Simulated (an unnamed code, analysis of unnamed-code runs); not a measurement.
**Core levels around vanadium_Li in LiCl (Fm-3m)**

Aim: core-level binding energies of the atoms next to vanadium_Li in LiCl (Fm-3m), against far atoms. Model: a cell of 64 host atoms with 1 Li taken out and 1 V put in, relaxed beforehand.

Method: plane-wave PAW DFT, LDA+U; single point of a charged defect supercell with a full core hole on one atom, in the unnamed code.

### 1. The structure

The cell holds 64 atoms: 31 Li, 32 Cl and 1 V. Cell: a = 9.929 Å, b = 9.929 Å, c = 9.929 Å, α = 90.0°, β = 90.0°, γ = 90.0°. It derives from LiCl (space group Fm-3m). Nearest the centre at fractional (0.500, 0.500, 0.500): V57 at 0.01 Å, Cl46 at 2.36 Å, Cl53 at 2.36 Å, Cl31 at 2.36 Å, Cl63 at 2.36 Å, Cl61 at 2.37 Å, Cl62 at 2.37 Å, Li34 at 3.65 Å. The cell carries charge +2.

The cell's shortest repeat is 9.9 Å.

### 2. A core hole on one atom

The cell is charged (+2), so each hole is a run of its own, at one more unit of charge.

File core.qp2_M2.Cl_a/input.yaml:

```yaml
crystal:
  lattice:
    - [9.92897872, 0.0, 0.0]
    - [0.0, 9.92897872, 0.0]
    - [0.0, 0.0, 9.92897872]
  atoms:
    - { symbol: Li, position: [4.698e-05, 0.00075635, 0.00062019] }
    - { symbol: Li, position: [0.00017303, 0.24827761, 0.2481041] }
    - { symbol: Li, position: [0.24762169, 0.00090572, 0.24809798] }
    - { symbol: Li, position: [0.24750331, 0.24821184, 0.00078304] }
    - { symbol: Cl, position: [0.00011944, 0.00081446, 0.25233921] }
    - { symbol: Cl, position: [0.00017008, 0.2525037, 0.00063395] }
    - { symbol: Cl, position: [0.25182205, 0.00085514, 0.00061596] }
    - { symbol: Cl, position: [0.25270715, 0.25337968, 0.25325028] }
    - { symbol: Li, position: [0.00011205, 0.00064927, 0.50057916] }
    - { symbol: Li, position: [-1.453e-05, 0.24804096, 0.75314942] }
    - { symbol: Li, position: [0.24741563, 0.00063796, 0.75314163] }
    - { symbol: Li, position: [0.23930838, 0.2399848, 0.50120171] }
    - { symbol: Cl, position: [-4.684e-05, 0.00066312, 0.74874921] }
    - { symbol: Cl, position: [2.79e-06, 0.2546532, 0.50060778] }
    - { symbol: Cl, position: [0.25396967, 0.00068293, 0.50060852] }
    - { symbol: Cl, position: [0.25237854, 0.25303709, 0.7485295] }
    - { symbol: Li, position: [5.51e-06, 0.5008055, 0.00051192] }
    - { symbol: Li, position: [3.297e-05, 0.75331089, 0.24789817] }
    - { symbol: Li, position: [0.23946025, 0.50130143, 0.23997144] }
    - { symbol: Li, position: [0.2474696, 0.75321396, 0.00052762] }
    - { symbol: Cl, position: [8.55e-05, 0.50075571, 0.25451735] }
    - { symbol: Cl_a, position: [-6.116e-05, 0.7488897, 0.00048162] }
    - { symbol: Cl, position: [0.2539672, 0.50066487, 0.00060173] }
    - { symbol: Cl, position: [0.25237304, 0.74870182, 0.2528608] }
    - { symbol: Li, position: [7.686e-05, 0.50070523, 0.50056243] }
    - { symbol: Li, position: [-0.00024836, 0.75316126, 0.75298866] }
    - { symbol: Li, position: [0.23958011, 0.50064098, 0.76099019] }
    - { symbol: Li, position: [0.23961606, 0.76098383, 0.5005096] }
    - { symbol: Cl, position: [-1.272e-05, 0.50064153, 0.74661843] }
    - { symbol: Cl, position: [-1.448e-05, 0.74675324, 0.50051723] }
    - { symbol: Cl, position: [0.26192588, 0.50085387, 0.50067138] }
    - { symbol: Cl, position: [0.25196165, 0.74833193, 0.74821524] }
    - { symbol: Li, position: [0.50005822, 0.00067334, 0.00058323] }
    - { symbol: Li, position: [0.5005406, 0.2401168, 0.23999125] }
    - { symbol: Li, position: [0.75260537, 0.00073544, 0.24794584] }
    - { symbol: Li, position: [0.75256995, 0.2481283, 0.00050758] }
    - { symbol: Cl, position: [0.50008368, 0.00073883, 0.25447489] }
    - { symbol: Cl, position: [0.50000568, 0.25461231, 0.00059988] }
    - { symbol: Cl, position: [0.74822489, 0.00062897, 0.00045304] }
    - { symbol: Cl, position: [0.74798122, 0.25306105, 0.25293899] }
    - { symbol: Li, position: [0.5000618, 0.00081787, 0.50053178] }
    - { symbol: Li, position: [0.49987998, 0.24014429, 0.76102502] }
    - { symbol: Li, position: [0.75241618, 0.00044041, 0.75296632] }
    - { symbol: Li, position: [0.76038009, 0.24024131, 0.50055881] }
    - { symbol: Cl, position: [0.5000045, 0.00061786, 0.74661209] }
    - { symbol: Cl, position: [0.50022208, 0.26255392, 0.50069195] }
    - { symbol: Cl, position: [0.74607357, 0.00064933, 0.50049981] }
    - { symbol: Cl, position: [0.74760869, 0.25270351, 0.74815809] }
    - { symbol: Li, position: [0.50001706, 0.50064008, 0.00059183] }
    - { symbol: Li, position: [0.50005176, 0.76107617, 0.24008482] }
    - { symbol: Li, position: [0.76051283, 0.5007266, 0.24012038] }
    - { symbol: Li, position: [0.75243592, 0.75314867, 0.0002588] }
    - { symbol: Cl, position: [0.50013366, 0.50076044, 0.26244419] }
    - { symbol: Cl, position: [0.50001808, 0.74675161, 0.00049835] }
    - { symbol: Cl, position: [0.74606535, 0.5007052, 0.00051117] }
    - { symbol: Cl, position: [0.74764936, 0.74831527, 0.25251184] }
    - { symbol: V, position: [0.50000374, 0.50059628, 0.50055063], spin: 2.0 }
    - { symbol: Li, position: [0.49937145, 0.76119484, 0.76110827] }
    - { symbol: Li, position: [0.76063415, 0.50006616, 0.7611158] }
    - { symbol: Li, position: [0.76061263, 0.76129466, 0.49981265] }
    - { symbol: Cl, position: [0.4998994, 0.50059034, 0.73862076] }
    - { symbol: Cl, position: [0.49987213, 0.73869602, 0.50039661] }
    - { symbol: Cl, position: [0.73808769, 0.50053491, 0.50041601] }
    - { symbol: Cl, position: [0.7473174, 0.74798932, 0.74784922] }
total_charge: 3
basis:
  ecutwfc: 420
  xc_grid: 2
hamiltonian:
  xc: lda
  hubbard: { sites: [{ species: V, l: d, u_eff: 4.0 }] }
  pseudopotentials: { kind: paw, core_hole: { Cl_a: "2p" } }
kpoints:
  mp_grid: { grid: [1, 1, 1] }
magnetization:
  spin_polarized: true
  initial_magnetization: 2
  spin_locking: { lock_magnetization: hard }
scf:
  occupations: { method: fermi_dirac, width: 0.01 }
  max_iter: 80
output: {}
```

Run with:

```bash
$ dft run input.yaml --threads 4 --pin off --max-ram 7536MiB --backend cpu --events-out ev --progress --plain --runs-dir out
```

Numbers of over 12 decimals in the logs are rounded to 6 here.

Output:

```text
[... repeated set-up lines and file paths are left out, and long positions are rounded to six places ...]
Li: projections on atomic orbitals take those of the free atom 1s2 2s1, of charge +0.00 (hamiltonian.pseudopotentials.projection_atoms); the dataset's partial waves leave at most 8.9e-11 of an orbital's norm unspanned inside its sphere
Cl: projections on atomic orbitals take those of the free atom [Ne] 3s2 3p5, of charge +0.00 (hamiltonian.pseudopotentials.projection_atoms); the dataset's partial waves leave at most 2.1e-7 of an orbital's norm unspanned inside its sphere
Cl_a: projections on atomic orbitals take those of the free atom [He 2s2 2p5] 3s2 3p6, of charge +0.00 (hamiltonian.pseudopotentials.projection_atoms); the dataset's partial waves leave at most 2.4e-7 of an orbital's norm unspanned inside its sphere
V: projections on atomic orbitals take those of the free atom [Ne] 3s2 3p6 3d3 4s2, of charge +0.00 (hamiltonian.pseudopotentials.projection_atoms); the dataset's partial waves leave at most 5.8e-7 of an orbital's norm unspanned inside its sphere
Engine: dft, aarch64-unknown-linux-gnu
Pseudopotentials: kind: paw
Pseudopotential: Li, paw, valence charge 3, recommended cutoff 420 eV (normal), Li.paw
Pseudopotential: Cl, paw, valence charge 7, recommended cutoff 420 eV (normal), Cl.paw
Pseudopotential: Cl_a, paw, valence charge 8, recommended cutoff 420 eV (normal), Cl.paw, 2p core hole on 1 atom (core spin parallel to the valence's): core energy change +299.791348 eV an atom, in the total energy; [...]
Pseudopotential: V, paw, valence charge 13, recommended cutoff 420 eV (normal), V.paw
Several datasets of one element share the cell: Cl, Cl_a
Functional definition: SPW92
  exchange = slater_x
  correlation = pw_c
Crystal: 64 atoms, lattice volume = 978.845 Å³
Basis set: ecut = 420 eV, 19213 PW (Γ), exchange–correlation on 144×144×144 points (8 copies of the dense FFT grid, shifted against one another)
Bands: 229, of which v1, the nominal top of the filled ones, is band 164 counted from 1 (163 counted from 0)
Symmetry: 1 space group operations
Space group: P1 (ITA 1), of the structure as read, at distance tolerance 9.9e-5 Å
Magnetic group: BNS 1.1 (UNI 1), of the structure as read, at distance tolerance 9.9e-5 Å
k-points: 1
Non-local potential: Li, projectors of the file, l = 0: 3, l = 1: 2, l = 2: 1
Non-local potential: Cl, projectors of the file, l = 0: 2, l = 1: 2, l = 2: 2
Non-local potential: Cl_a, projectors of the file, l = 0: 2, l = 1: 2, l = 2: 2
Non-local potential: V, projectors of the file, l = 0: 3, l = 1: 2, l = 2: 3, l = 3: 1
PAW form: soft (Blöchl's): semilocal exchange-correlation on the pseudo side does not see the compensation charge
PAW frozen core: Cl, regenerated for the run's functional, and the local potential with it (the file was generated under x = pbe(κ = 0.804, μ = 0.219515), c = pbe(β = 0.066725))
PAW frozen core: Cl_a, regenerated for the run's functional, and the local potential with it (the file was generated under x = pbe(κ = 0.804, μ = 0.219515), c = pbe(β = 0.066725))
PAW frozen core: V, regenerated for the run's functional, and the local potential with it (the file was generated under x = pbe(κ = 0.804, μ = 0.219515), c = pbe(β = 0.066725))
PAW one-centre angular grid: Li, 110 points (default); XC on 64 Gauss nodes
PAW one-centre angular grid: Cl, 110 points (default); XC on 64 Gauss nodes
PAW one-centre angular grid: Cl_a, 110 points (default); XC on its mesh's 2551 points in the sphere
PAW one-centre angular grid: V, 590 points (default); XC on 64 Gauss nodes
Initial density: superposition of atomic densities (chi_scale 0.1, normalization cell, long waves kept (reshape's long-wave potential 0.14 eV rms))
Starting moments: Σ|m| = 2 μB on 1 of 64 sites
Initial wavefunctions: pseudopotential atomic-orbital guess
Functional: x = slater, c = lda
SCF iter   1: F=—  HF=-42476.466042 eV  |F-HF|=—  |Δ(HF+E_count)|=         —  Δρ=8.84e-2 (↑6.40e-2 ↓8.84e-2)  dr2=3.99e2  dr2_m=1.43e0  M=2.000 μB ∫|m|=2.050 μB  β_m=0.30  ethr=3.10e-3  ⟨swp⟩=6.0  Hψ=1890  notcnv=0  defer=89
preconditioner: auto → Kerker (q_TF=auto, 2.274 Å⁻¹)  [metal: Δε(μ)=0.001 eV  Ē_g=12.912 eV  σ=0.010 eV  W_gap=0.02  n_scr=178 (ndim 8)  ℏωp=19.1 eV  f_vac=0.000  D(μ)=111.30/eV (n_scr^D=1550)]
spin=Collinear: Kerker preconditioning applied to the charge; magnetization (m = ρ↑ − ρ↓) channel mixes plain (no charge-response kernel on spin).
SCF iter   2: F=—  HF=-42458.634010 eV  |F-HF|=—  |Δ(HF+E_count)|=    1.78e1  Δρ=2.93e-2 (↑2.93e-2 ↓2.31e-2)  dr2=2.48e1  dr2_m=2.58e-1  M=2.000 μB ∫|m|=2.215 μB  β_m=0.27  ethr=3.10e-3  ⟨swp⟩=4.0  Hψ=1155  notcnv=0  defer=114
SCF iter   3: F=—  HF=-42454.744903 eV  |F-HF|=—  |Δ(HF+E_count)|=    3.89e0  Δρ=1.76e-2 (↑1.76e-2 ↓1.66e-2)  dr2=1.12e1  dr2_m=1.47e-1  M=2.000 μB ∫|m|=2.285 μB  β_m=0.63  ethr=3.10e-3  ⟨swp⟩=3.0  Hψ=877  notcnv=0  defer=114
SCF iter   4: F=—  HF=-42453.060324 eV  |F-HF|=—  |Δ(HF+E_count)|=    1.68e0  Δρ=5.34e-3 (↑5.34e-3 ↓3.32e-3)  dr2=6.04e-1  dr2_m=5.58e-2  M=2.000 μB ∫|m|=2.495 μB  β_m=0.76  ethr=3.10e-3  ⟨swp⟩=3.5  Hψ=886  notcnv=0  defer=117
SCF iter   5: F=—  HF=-42453.042670 eV  |F-HF|=—  |Δ(HF+E_count)|=   1.77e-2  Δρ=1.15e-3 (↑1.15e-3 ↓9.88e-4)  dr2=3.74e-2  dr2_m=3.03e-3  M=2.000 μB ∫|m|=2.461 μB  β_m=0.78  ethr=1.84e-4  ⟨swp⟩=3.5  Hψ=879  notcnv=0  defer=117
SCF iter   6: F=—  HF=-42453.041537 eV  |F-HF|=—  |Δ(HF+E_count)|=   1.13e-3  Δρ=7.80e-4 (↑5.85e-4 ↓7.80e-4)  dr2=2.04e-2  dr2_m=9.57e-4  M=2.000 μB ∫|m|=2.455 μB  β_m=0.89  ethr=1.14e-5  ⟨swp⟩=3.5  Hψ=883  notcnv=0  defer=117
SCF iter   7: F=—  HF=-42453.042541 eV  |F-HF|=—  |Δ(HF+E_count)|=   1.00e-3  Δρ=4.11e-4 (↑2.54e-4 ↓4.11e-4)  dr2=6.80e-3  dr2_m=1.64e-4  M=2.000 μB ∫|m|=2.445 μB  β_m=0.83  ethr=6.21e-6  ⟨swp⟩=3.0  Hψ=659  notcnv=0  defer=117
SCF iter   8: F=—  HF=-42453.042131 eV  |F-HF|=—  |Δ(HF+E_count)|=   4.10e-4  Δρ=2.78e-4 (↑1.53e-4 ↓2.78e-4)  dr2=2.79e-3  dr2_m=1.03e-4  M=2.000 μB ∫|m|=2.440 μB  β_m=0.91  ethr=2.07e-6  ⟨swp⟩=2.0  Hψ=443  notcnv=0  defer=117
SCF iter   9: F=—  HF=-42453.042213 eV  |F-HF|=—  |Δ(HF+E_count)|=   8.15e-5  Δρ=9.69e-5 (↑9.69e-5 ↓3.61e-5)  dr2=7.84e-5  dr2_m=2.74e-5  M=2.000 μB ∫|m|=2.428 μB  β_m=0.96  ethr=8.51e-7  ⟨swp⟩=2.5  Hψ=678  notcnv=0  defer=117
SCF iter  10: F=—  HF=-42453.043424 eV  |F-HF|=—  |Δ(HF+E_count)|=   1.21e-3  Δρ=9.25e-5 (↑9.25e-5 ↓2.89e-5)  dr2=1.11e-4  dr2_m=1.62e-5  M=2.000 μB ∫|m|=2.426 μB  β_m=0.96  ethr=2.39e-8  ⟨swp⟩=2.5  Hψ=731  notcnv=0  defer=117
[...]
SCF iter  37: F=—  HF=-42453.049001 eV  |F-HF|=—  |Δ(HF+E_count)|=   8.72e-6  Δρ=2.21e-5 (↑2.21e-5 ↓1.19e-6)  dr2=1.64e-6  dr2_m=1.10e-6  M=2.000 μB ∫|m|=2.418 μB  β_m=0.63  ethr=6.01e-10  ⟨swp⟩=3.0  Hψ=892  notcnv=0  defer=117
SCF iter  38: F=—  HF=-42453.049019 eV  |F-HF|=—  |Δ(HF+E_count)|=   1.79e-5  Δρ=9.44e-6 (↑9.44e-6 ↓1.13e-6)  dr2=2.90e-7  dr2_m=2.01e-7  M=2.000 μB ∫|m|=2.418 μB  β_m=0.52  ethr=5.01e-10  ⟨swp⟩=3.0  Hψ=834  notcnv=0  defer=117
iter 39 did not close the SCF: its close was put off for a magnetic moment that had not settled (scf_convergence_deferred on its scf_iter line)
SCF iter  39: F=-42453.049024 eV  HF=-42453.049024 eV  |F-HF|=4.53e-8  |Δ(HF+E_count)|=   4.98e-6  Δρ=2.19e-6 (↑2.19e-6 ↓3.33e-7)  dr2=1.67e-8  dr2_m=1.13e-8  M=2.000 μB ∫|m|=2.418 μB  β_m=0.67  ethr=3.05e-11  ⟨swp⟩=1.0  Hψ=1373  notcnv=0
SCF iter  40: F=-42453.049025 eV  HF=-42453.049025 eV  |F-HF|=1.47e-9  |Δ(HF+E_count)|=   2.97e-7  Δρ=3.73e-7 (↑3.73e-7 ↓7.71e-8)  dr2=5.58e-10  dr2_m=3.54e-10  M=2.000 μB ∫|m|=2.418 μB  ethr=5.08e-12  ⟨swp⟩=1.0  Hψ=1459  notcnv=0
SCF 1 converged in 40 iterations: F = -42453.049025 eV  dr2 = 5.58e-10
  greatest PAW one-centre occupation: 1.000 electrons in one spin orbital (limit 2), on the Li atom at site 18 (counted from 0), in its partial waves of l = 0
Initial density: read from a saved state, or passed on in memory by an earlier SCF of this step, an earlier step, the calling program or the single point that the run made first
Starting moments: Σ|m| = 2 μB on 1 of 64 sites; this step starts from the density that it was given
iter 1 solved again at ethr=3.70e-12 eV; its pass at ethr=3.05e-7 eV (dr2=1.21e-8 eV) is discarded
SCF iter   1: F=—  HF=-42453.049025 eV  |F-HF|=—  |Δ(HF+E_count)|=         —  Δρ=3.73e-7 (↑3.73e-7 ↓7.76e-8)  dr2=5.58e-10  dr2_m=3.54e-10  M=2.000 μB ∫|m|=2.418 μB  ethr=3.70e-12  ⟨swp⟩=1.0  Hψ=6667  notcnv=0
SCF iter   2: F=—  HF=-42453.049026 eV  |F-HF|=—  |Δ(HF+E_count)|=   1.31e-6  Δρ=1.43e-5 (↑1.43e-5 ↓7.51e-6)  dr2=7.64e-6  dr2_m=1.53e-7  M=2.000 μB ∫|m|=2.418 μB  ethr=3.05e-7  ⟨swp⟩=1.0  Hψ=1214  notcnv=0
SCF iter   3: F=—  HF=-42453.049024 eV  |F-HF|=—  |Δ(HF+E_count)|=   1.54e-6  Δρ=2.18e-6 (↑1.46e-6 ↓2.18e-6)  dr2=1.43e-7  dr2_m=7.93e-9  M=2.000 μB ∫|m|=2.418 μB  ethr=2.88e-9  ⟨swp⟩=1.0  Hψ=1030  notcnv=0
SCF iter   4: F=-42453.049025 eV  HF=-42453.049025 eV  |F-HF|=1.24e-9  |Δ(HF+E_count)|=   2.39e-7  Δρ=1.43e-7 (↑1.43e-7 ↓1.22e-7)  dr2=1.44e-9  dr2_m=1.07e-11  M=2.000 μB ∫|m|=2.418 μB  ethr=3.05e-11  ⟨swp⟩=1.0  Hψ=924  notcnv=0
an SCF along what the orbitals of the run's state read of its open shells (or to have them read: on a GPU, or by another smearing), with the run's symmetry operations kept, reached no lower state that the run goes on to. This is no proof of a minimum
SCF converged after 40 iterations
Stability checked in part: among states of this total moment the steps that led to this state did not find it unstable. No probe was made; neither looks for a lower state of another moment (fixed_total_moment; see scf.lower_state_search)
Magnetization: 2.0000 μB (165.0000 up, 163.0000 down)
Absolute magnetization: 2.4142 μB (∫|ρ↑−ρ↓|, with the PAW one-centre terms)
Spin contamination: 0.0281 ħ² per cell (⟨S²⟩ above its minimum at these occupations)
Per-site moments (μB) at R_I (Å): [(-0.000585273, 1.030967), (-1.018040974115491e-5, 1.013684), (-1.6719309298765333e-6, 1.013759), [... 61 left out ...]
Free energy (F): -42453.049025 eV
Harris-Foulkes:  -42453.049025 eV  (|F-HF|=1.47e-9)
Internal energy: -42453.049025 eV  (E = F + TS)
E sigma→0 (E₀):  -42453.049025 eV
Fermi energy:    3.783014 (↑ 3.780997, ↓ 4.380687) eV
--- Per-component energies (eV) ---
  E_band       = -3272.058396
  E_kinetic    = 6231.302988
  E_local      = -11841.131624  (includes V_loc(G=0)·N_el)
  E_nonlocal   = -91.762256
  E_hartree    = 3720.921871
  E_xc         = -3868.801358
  E_vxc        = -4511.405882  (∫ρ·V_xc dr)
  E_hubbard    = 2.180551  (on-site DFT+U / exact-exchange correction)
  E_vhub       = -2.425731  (the Hubbard potential's part of the band-sum identity)
  E_paw        = -21599.469529  (= ΣΔE_a)
  E_vpaw       = -498.483420  (= ΣTr[D̂ρ^β])
  E_aug_tail   = 0.003941  (compensation charges beyond the density's cutoff)
  E_ewald      = -15312.336351
  E_core_change = 306.042742  (= ΣΔE_core)
  E_smearing   = -0.000000  (= −TS)
  E_closure    = -0.000000  (closes the sum)
  E_deformation_potential = 38.277210  (in the stress; not in F)
  Σ components = -42453.049025   (vs F -42453.049025, Δ=0.00e0)
Occupation matrices written to <dir>
```

It took 79 s on 4 threads of Arm Neoverse V2, shared host; peak memory 1.6 GiB; 5.1 min of CPU time.

### 3. The other atoms

The same input with the label on another atom. Differences of total energies between atoms of one element are shifts of the binding energy; the hole's own image term cancels, but its interaction with the images of the charged defect depends on where it sits, and is left in.

```
atom  shell  distance (Å)  shift from the farthest atom (eV)  time
Cl46     2p          2.36                              +0.66  57 s
 Cl8     2p          4.25                              +0.01  73 s
 Cl7     2p          7.43                              -0.00  73 s
Cl22     2p          7.44                              +0.00  79 s
```

### 4. Outcome

```yaml
shift_of_cl_2p_on_cl46_2p4_a_from_the_centre: +0.66 eV
shift_of_cl_2p_on_cl8_4p2_a_from_the_centre: +0.01 eV
shift_of_cl_2p_on_cl7_7p4_a_from_the_centre: -0.00 eV
```

**Reading.** The largest shift is +0.66 eV, on Cl46: a higher binding energy, as for an atom that has lost valence charge or screens less. Total-energy differences hold the final-state screening. The far atom is only some ångströms off, so it stands for the bulk roughly; holes see their images. Limits: sampling at the zone centre alone can move energies of charged and open-shell states by tenths of an eV or more in cells of this size; the impurity's levels and spin depend on the U chosen (V d 4.0 eV).

[Logs are printed without paths, hosts, clocks, repeated set-up lines and the standing remarks that a program may print on its own settings, such as how far it seeks lower states.]

[Hosts, paths, dates, database ids (printed as entryN), source tags and the programs' standing remarks are cut or masked in the printed files.]

[For some hosts the program warned that the k-mesh of the response run may be too coarse for force constants and the static dielectric constant; such warnings are not shown here.]
